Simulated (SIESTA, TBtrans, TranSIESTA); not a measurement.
# Green-function transport: 2 Cu atoms in an In chain (relaxed at zero bias, lead layers held), part 5 of 5

How does 2 Cu atoms in an In chain (relaxed at zero bias, lead layers held) carry current as the voltage rises? The current runs along the third cell vector; the first and last atoms are layers of the leads.

SIESTA 5.4.2, TranSIESTA 5.4.2 and TBtrans 5.4.2; PBE, numerical atomic orbitals (DZP), PseudoDojo norm-conserving files converted to PSML; Green functions with half-infinite leads (the session's first sound run).

So far, transmission at the Fermi level: step 5 (transmission at zero bias) 1.11; step 7 (bias -0.3 V) 1.02. Also open channels of the lead: step 5 3.00.

In doubt: a PseudoDojo file used here is known to give poor structures and forces, which bears on pressures, cells, forces and phonons.

### Step 9. Transmission and current under bias, bias -0.6 V

This step: PBE, numerical atomic orbitals (DZP), PseudoDojo norm-conserving files converted to PSML; open system by non-equilibrium Green functions (TBtrans 5.4.2).

File TBT.fdf:

```
TS.Voltage -0.6 eV
%block TBT.k
  1 0 0 0.0
  0 1 0 0.0
  0 0 1 0.0
%endblock TBT.k
%block TBT.Contour.line
  from -2.0125 eV to 2.0125 eV
  delta 0.025 eV
  method mid-rule
%endblock TBT.Contour.line
TBT.T.Bulk true
TBT.DOS.Gf true
TBT.T.Eig 3
TBT.Elecs.Eta 0.0001 eV
TBT.DOS.A true
TBT.Current.Orb true
%include DEV.fdf
```

Run with:

```console
OMP_NUM_THREADS=1 mpirun -n 4 tbtrans TBT.fdf > main.tbt-0.6.out
```

The log of the run:

```text
[set-up: chosen lines alone; mixer, timer, moment and ruler lines and repeats of a warning are left out throughout]
                           *  WELCOME TO TBtrans  *
reinit: Reading from file TBT.fdf
reinit: System Label: DEV
tbt: Number of transport k-points = 1
tbt: Electronic temperature (reference)             =  300.0000 K
tbt: Voltage                                        =   -0.6000 Volts
tbt:           >> Electrodes <<
tbt: >> Left
tbt:   Chemical shift                               =   -0.300000 eV
tbt:   Electronic temperature                       =  300.000000 K
[...]
tbt:   Chemical shift                               =    0.300000 eV
tbt:   Electronic temperature                       =  300.000000 K
tbt:   Electrode self-energy imaginary Eta          =  0.1000E-03 eV
ts:              >> TBtrans contour <<
 Left principal cell is perfect!
 Right principal cell is perfect!
Region (6): [A]-device
  [ 4 -- 9 ]
  [ 1 -- 3 ]
  [ 4 -- 5 ]
  [ 10 -- 12 ]
  [ 8 -- 9 ]
Region (4): [TRI] device region
tbt: [memory] sum of electrode and sparse: 927.016 kB
tbt: Estimated file size of DEV.TBT.nc: 5.299 MB
[...]
Currents (ensure entire Fermi function window):
Left -> Right, V [V] / I [A]: -.600000     V / -.228170E-04 A
Left -> Right, V [V] / P [W]: -.600000     V / -.704359E-05 W
```

Elapsed: 1.5 s, on 4 MPI ranks of Arm Neoverse V2, shared host; peak memory 0.19 GiB.

One spin; bias -0.6 V; set to 0 where a lead has no channel. Transmission against energy, zero at the mean Fermi level:

```
energy (eV)  transmission
     -2.000             0
     -1.900             0
     -1.800             0
     -1.700             0
     -1.600             0
     -1.500        1.5e-4
     -1.400             0
     -1.300             0
     -1.200             0
     -1.100             0
     -1.000             0
     -0.900         0.943
     -0.800         0.984
     -0.700         0.993
     -0.650         0.994
     -0.600         0.993
     -0.500         0.988
     -0.400         0.980
     -0.300         0.968
     -0.200         0.955
     -0.100         0.940
      0.000         0.925
      0.100         0.908
      0.200          1.12
      0.250          1.12
      0.300          1.12
      0.400          1.10
      0.500          1.09
      0.600          1.07
      0.700          1.06
      0.800          1.04
      0.900          1.02
      1.000          1.00
      1.100         0.981
      1.200         0.959
      1.300         0.937
      1.400         0.915
      1.500         0.893
      1.600         0.871
      1.700         0.851
      1.800         0.831
      1.900         0.813
      2.000         0.796
```

The current is -45.6 μA for both spins, so I/V is 0.982 G0. TBtrans prints one spin, half of that.

### Step 10. Self-consistent junction under bias, bias -0.9 V

This step: PBE, numerical atomic orbitals (DZP), PseudoDojo norm-conserving files converted to PSML; open system by non-equilibrium Green functions (TranSIESTA 5.4.2).

The bias moves on to -0.9 V from the last converged density.

File DEV.fdf:

```
SystemLabel DEV
NumberOfAtoms 12
NumberOfSpecies 2
%block ChemicalSpeciesLabel
  1 49 In
  2 29 Cu
%endblock ChemicalSpeciesLabel
LatticeConstant 1.0 Ang
%block LatticeVectors
  9.000000 0.000000 0.000000
  0.000000 9.000000 0.000000
  0.000000 0.000000 34.078400
%endblock LatticeVectors
AtomicCoordinatesFormat Ang
%block AtomicCoordinatesAndAtomicSpecies
  4.500000 4.500000 1.475000 1
  4.500000 4.500000 4.425000 1
  4.500000 4.500000 7.375000 1
  4.500000 4.500000 10.315944 1
  4.500000 4.500000 13.350115 1
  4.500000 4.500000 15.912911 2
  4.500000 4.500000 18.165487 2
  4.500000 4.500000 20.728284 1
  4.500000 4.500000 23.762458 1
  4.500000 4.500000 26.703400 1
  4.500000 4.500000 29.653400 1
  4.500000 4.500000 32.603400 1
%endblock AtomicCoordinatesAndAtomicSpecies
XC.Functional GGA
XC.Authors PBE
PAO.BasisSize DZP
PAO.EnergyShift 0.01 Ry
PAO.SplitNorm 0.15
Mesh.Cutoff 300 Ry
ElectronicTemperature 300 K
Spin non-polarized
MaxSCFIterations 120
SCF.MustConverge true
SCF.DM.Tolerance 0.002
SCF.H.Tolerance 0.03 eV
TS.SCF.DM.Tolerance 0.0001
TS.SCF.H.Tolerance 3.675e-04 Ry
SCF.Mixer.Method Pulay
SCF.Mixer.Weight 0.1
SCF.Mixer.History 4
WriteMullikenPop 1
%block kgrid.MonkhorstPack
  1 0 0 0.0
  0 1 0 0.0
  0 0 5 0.0
%endblock kgrid.MonkhorstPack
%block TS.Elecs
  Left
  Right
%endblock TS.Elecs
%block TS.Elec.Left
  HS ELEC.TSHS
  DM-init bulk
  chemical-potential Left
  semi-inf-direction -A3
  electrode-position 1
  bulk true
  Eta 0.0001 eV
  Out-of-core true
  tbt.Out-of-core false
%endblock TS.Elec.Left
%block TS.Elec.Right
  HS ELEC.TSHS
  DM-init bulk
  chemical-potential Right
  semi-inf-direction +A3
  electrode-position end -1
  bulk true
  Eta 0.0001 eV
  Out-of-core true
  tbt.Out-of-core false
%endblock TS.Elec.Right
%block TS.ChemPots
  Left
  Right
%endblock TS.ChemPots
%block TS.ChemPot.Left
  mu V/2
  contour.eq
    begin
      C-Left
      T-Left
    end
%endblock TS.ChemPot.Left
%block TS.Contour.C-Left
  part circle
  from -130.0 eV + V/2 to -10 kT + V/2
  points 40
  method g-legendre
%endblock TS.Contour.C-Left
%block TS.Contour.T-Left
  part tail
  from prev to inf
  points 10
  method g-fermi
%endblock TS.Contour.T-Left
%block TS.ChemPot.Right
  mu -V/2
  contour.eq
    begin
      C-Right
      T-Right
    end
%endblock TS.ChemPot.Right
%block TS.Contour.C-Right
  part circle
  from -130.0 eV - V/2 to -10 kT - V/2
  points 40
  method g-legendre
%endblock TS.Contour.C-Right
%block TS.Contour.T-Right
  part tail
  from prev to inf
  points 10
  method g-fermi
%endblock TS.Contour.T-Right
TS.Elecs.Neglect.Principal true
TS.Contours.Eq.Pole 2.5 eV
%block TS.Contours.nEq
  neq
%endblock TS.Contours.nEq
%block TS.Contour.nEq.neq
  part line
  from -|V|/2 - 5 kT to |V|/2 + 5 kT
  delta 0.02 eV
  method mid-rule
%endblock TS.Contour.nEq.neq
SaveElectrostaticPotential true
DM.UseSaveDM true
SolutionMethod transiesta
TS.Voltage -0.9 eV
TS.SCF.dQ.Converge false
TS.Contours.nEq.Eta 0.005 eV
```

Run with:

```console
OMP_NUM_THREADS=1 mpirun -n 4 siesta DEV.fdf > main.scf-0.9.out
```

The log of the run:

```text
[...]
initatomlists: Number of atoms, orbitals, and projectors:     12   218   216
siesta: k-grid: Number of k-points = 3
ts: Voltage                                         =   -0.9000 Volts
Attempting to read DM, EDM from TSDE file... Succeeded...
InitMesh: MESH = 96 x 96 x 360 = 3317760
[...]
iscf     Eharris(eV)        E_KS(eV)     FreeEng(eV)     dDmax    Ef(eV) dHmax(eV)
[...]
ts-scf:   12   -32792.612132   -32792.612222   -32792.612222  0.000197 -3.318712  0.011085
ts-q:    89.148    38.160     0.844    38.160     0.852  0.457E-02
[...]
ts-q:    89.146    38.160     0.844    38.160     0.852  0.240E-02
ts-scf:   15   -32792.615657   -32792.616025   -32792.616025  0.000090 -3.318712  0.001231
[...]
SCF Convergence by DM+H criterion
max |DM_out - DM_in|         :     0.0000903900
max |H_out - H_in|      (eV) :     0.0012307951
     Q(TS) - Q(dev)          :     0.0023996788
SCF cycle converged after 15 iterations
Total charge                  [Q]  :    168.00240
Excess charge                [dQ]  :  2.39968E-03
siesta:         Total =  -28370.034852
siesta:         Fermi =      -3.318712
dhscf: Vacuum level (max, mean) =    0.444115   -0.067290 eV
Job completed
```

The job ended after 20 s (4 MPI ranks; peak memory 1.2 GiB).

Electrostatic, mean over the points within 1.5 Å of the atoms' projections. Table of potential energy less that at 0 V, bias -0.9 V by z:

```
z (Å)  potential energy less that at 0 V, bias -0.9 V (eV)
    0                                               -0.450
    1                                               -0.452
    2                                               -0.455
    3                                               -0.457
    4                                               -0.460
    5                                               -0.463
    6                                               -0.465
    7                                               -0.460
    8                                               -0.444
    9                                               -0.428
   10                                               -0.483
   11                                               -0.455
   12                                               -0.396
   13                                               -0.384
   14                                               -0.307
   15                                               -0.153
   16                                               -0.123
   17                                              -0.0320
   18                                               0.0504
   19                                                0.115
   20                                                0.318
   21                                                0.428
   22                                                0.404
   23                                                0.422
   24                                                0.471
   25                                                0.409
   26                                                0.427
   27                                                0.451
   28                                                0.461
   29                                                0.460
   30                                                0.459
   31                                                0.458
   32                                                0.456
   33                                                0.455
```

The open region is not held to a fixed charge; it ends 0.0024 electron over neutrality, which is small.

### Step 11. The series together

Results by setting:

```
bias (V)  excess charge of the open region (e)
    -0.9                                0.0024
    -0.6                               0.00315
    -0.3                               0.00404
```

The runs together. Table of potential energy less that at 0 V by z:

```
z (Å)  -0.9 (eV)  -0.6 (eV)  -0.3 (eV)
    0     -0.450     -0.300     -0.150
    1     -0.452     -0.301     -0.150
    2     -0.455     -0.303     -0.151
    3     -0.457     -0.304     -0.151
    4     -0.460     -0.306     -0.152
    5     -0.463     -0.308     -0.152
    6     -0.465     -0.309     -0.153
    7     -0.460     -0.306     -0.151
    8     -0.444     -0.295     -0.146
    9     -0.428     -0.285     -0.140
   10     -0.483     -0.320     -0.155
   11     -0.455     -0.302     -0.147
   12     -0.396     -0.271     -0.136
   13     -0.384     -0.266     -0.137
   14     -0.307     -0.216     -0.112
   15     -0.153     -0.103    -0.0519
   16     -0.123    -0.0757    -0.0344
   17    -0.0320    -0.0190   -0.00761
   18     0.0504     0.0396     0.0227
   19      0.115     0.0793     0.0397
   20      0.318      0.205     0.0973
   21      0.428      0.274      0.130
   22      0.404      0.267      0.130
   23      0.422      0.283      0.139
   24      0.471      0.313      0.153
   25      0.409      0.275      0.137
   26      0.427      0.286      0.143
   27      0.451      0.300      0.150
   28      0.461      0.306      0.152
   29      0.460      0.306      0.152
   30      0.459      0.306      0.152
   31      0.458      0.305      0.152
   32      0.456      0.304      0.151
   33      0.455      0.303      0.151
```

### Step 12. Transmission and current under bias, bias -0.9 V

This step: PBE, numerical atomic orbitals (DZP), PseudoDojo norm-conserving files converted to PSML; open system by non-equilibrium Green functions (TBtrans 5.4.2).

Changes to TBT.fdf since step 9:

```diff
@@ -1,2 +1,2 @@
-TS.Voltage -0.6 eV
+TS.Voltage -0.9 eV
 %block TBT.k
```

Run with:

```console
OMP_NUM_THREADS=1 mpirun -n 4 tbtrans TBT.fdf > main.tbt-0.9.out
```

The log of the run:

```text
[set-up: chosen lines alone; mixer, timer, moment and ruler lines and repeats of a warning are left out throughout]
                           *  WELCOME TO TBtrans  *
reinit: Reading from file TBT.fdf
reinit: System Label: DEV
tbt: Number of transport k-points = 1
tbt: Electronic temperature (reference)             =  300.0000 K
tbt: Voltage                                        =   -0.9000 Volts
tbt:           >> Electrodes <<
tbt: >> Left
tbt:   Chemical shift                               =   -0.450000 eV
tbt:   Electronic temperature                       =  300.000000 K
[...]
tbt:   Chemical shift                               =    0.450000 eV
tbt:   Electronic temperature                       =  300.000000 K
tbt:   Electrode self-energy imaginary Eta          =  0.1000E-03 eV
ts:              >> TBtrans contour <<
 Left principal cell is perfect!
 Right principal cell is perfect!
Region (6): [A]-device
  [ 4 -- 9 ]
  [ 1 -- 3 ]
  [ 4 -- 5 ]
  [ 10 -- 12 ]
  [ 8 -- 9 ]
Region (4): [TRI] device region
tbt: [memory] sum of electrode and sparse: 927.016 kB
tbt: Estimated file size of DEV.TBT.nc: 5.299 MB
[...]
Currents (ensure entire Fermi function window):
Left -> Right, V [V] / I [A]: -.900000     V / -.338423E-04 A
Left -> Right, V [V] / P [W]: -.900000     V / -.154561E-04 W
```

The job ended after 1.4 s (4 MPI ranks; peak memory 0.2 GiB).

One spin; bias -0.9 V; set to 0 where a lead has no channel. Transmission against energy, zero at the mean Fermi level:

energy (eV), transmission and a bar:
```
   -2.000       0.00 
   -1.900       0.00 
   -1.800       0.00 
   -1.700       0.00 
   -1.600       0.07 ##
   -1.525       0.12 ###
   -1.500       0.10 ###
   -1.400       0.00 
   -1.300       0.00 
   -1.200       0.00 
   -1.100       0.00 
   -1.000       0.00 
   -0.900       0.00 
   -0.800       0.85 ######################
   -0.700       0.97 #########################
   -0.600       0.99 ##########################
   -0.550       0.99 ##########################
   -0.500       0.99 ##########################
   -0.400       0.98 ##########################
   -0.300       0.97 ##########################
   -0.200       0.96 #########################
   -0.100       0.94 #########################
    0.000       0.93 ########################
    0.100       0.91 ########################
    0.200       0.89 #######################
    0.300       1.03 ###########################
    0.375       1.14 ##############################
    0.400       1.14 ##############################
    0.500       1.12 #############################
    0.600       1.09 #############################
    0.700       1.07 ############################
    0.800       1.05 ############################
    0.900       1.03 ###########################
    1.000       1.01 ##########################
    1.100       0.98 ##########################
    1.200       0.96 #########################
    1.300       0.94 #########################
    1.400       0.91 ########################
    1.500       0.89 #######################
    1.600       0.87 #######################
    1.700       0.85 ######################
    1.800       0.83 ######################
    1.900       0.81 #####################
    2.000       0.80 #####################
```

The current is -67.7 μA for both spins, so I/V is 0.971 G0. TBtrans prints one spin, half of that.

### Step 13. The series together

The series side by side:

```
bias (V)  current (A, both spins)
    -0.9                 -6.77e-5
    -0.6                 -4.56e-5
    -0.3                 -2.38e-5
```

The runs together. Table of transmission by energy, zero at the mean Fermi level:

```
energy (eV)     -0.9    -0.6   -0.3
     -2.000        0       0      0
     -1.800        0       0      0
     -1.600   0.0712       0      0
     -1.525    0.117  9.4e-5      0
     -1.400  0.00228       0      0
     -1.200   4.9e-5       0      0
     -1.000        0       0  0.975
     -0.800    0.849   0.984  0.997
     -0.600    0.990   0.993  0.993
     -0.550    0.991   0.991  0.990
     -0.400    0.984   0.980  0.977
     -0.200    0.959   0.955  0.953
      0.000    0.927   0.925   1.02
      0.100    0.910   0.908   1.12
      0.200    0.892    1.12   1.11
      0.250    0.884    1.12   1.10
      0.375     1.14    1.11   1.09
      0.400     1.14    1.10   1.09
      0.600     1.09    1.07   1.06
      0.800     1.05    1.04   1.04
      1.000     1.01    1.00   1.00
      1.200    0.960   0.959  0.960
      1.400    0.914   0.915  0.916
      1.600    0.871   0.871  0.872
      1.800    0.831   0.831  0.832
      2.000    0.795   0.796  0.797
```

### Step 14. The I-V curve

This step: PBE, numerical atomic orbitals (DZP), PseudoDojo norm-conserving files converted to PSML; open system by non-equilibrium Green functions (SIESTA post-processed).

The currents of all voltages are gathered, beside the estimate that a fixed zero-bias T(E) would give.

The current through one cell, both spins by bias:

```
bias (V)  self-consistent (μA)  from the zero-bias transmission (μA)
   0.000                     0                                     0
  -0.300                 -23.8                                 -25.3
  -0.600                 -45.6                                 -49.4
  -0.900                 -67.7                                 -73.2
```

### Step 15. Results

* conductance, first run: 1.11 G₀
* largest force component left on a free atom in the relaxation shown, at its settings: 0.0160 eV/Å
* current at -0.9 V, first run: -67.7 μA

The junction conducts 1.11 G0 at zero bias and carries -67.7 μA at -0.9 V. The junction passes 37 % of what the lead's channels allow. At -0.9 V the self-consistent current is 0.92 times what the zero-bias transmission gives. The leads are evenly spaced chains of single atoms, an idealisation: real ones can dimerise or buckle, and some carry moments. Of the session's 16 records, 5 are not shown: repeated electrode runs and relaxations, cycles of the same form as earlier ones, some side tests of settings, or summaries that rest on unsound runs.

[Logs are printed without paths, hosts, clocks, repeated set-up lines and the standing remarks that a program may print on its own settings, such as how far it seeks lower states.]

[Hosts, paths, dates, database ids (printed as entryN), source tags and the programs' standing remarks are cut or masked in the printed files.]

[The hand estimate by Mott's formula is printed only where it lies within 25 % of the full integral.]
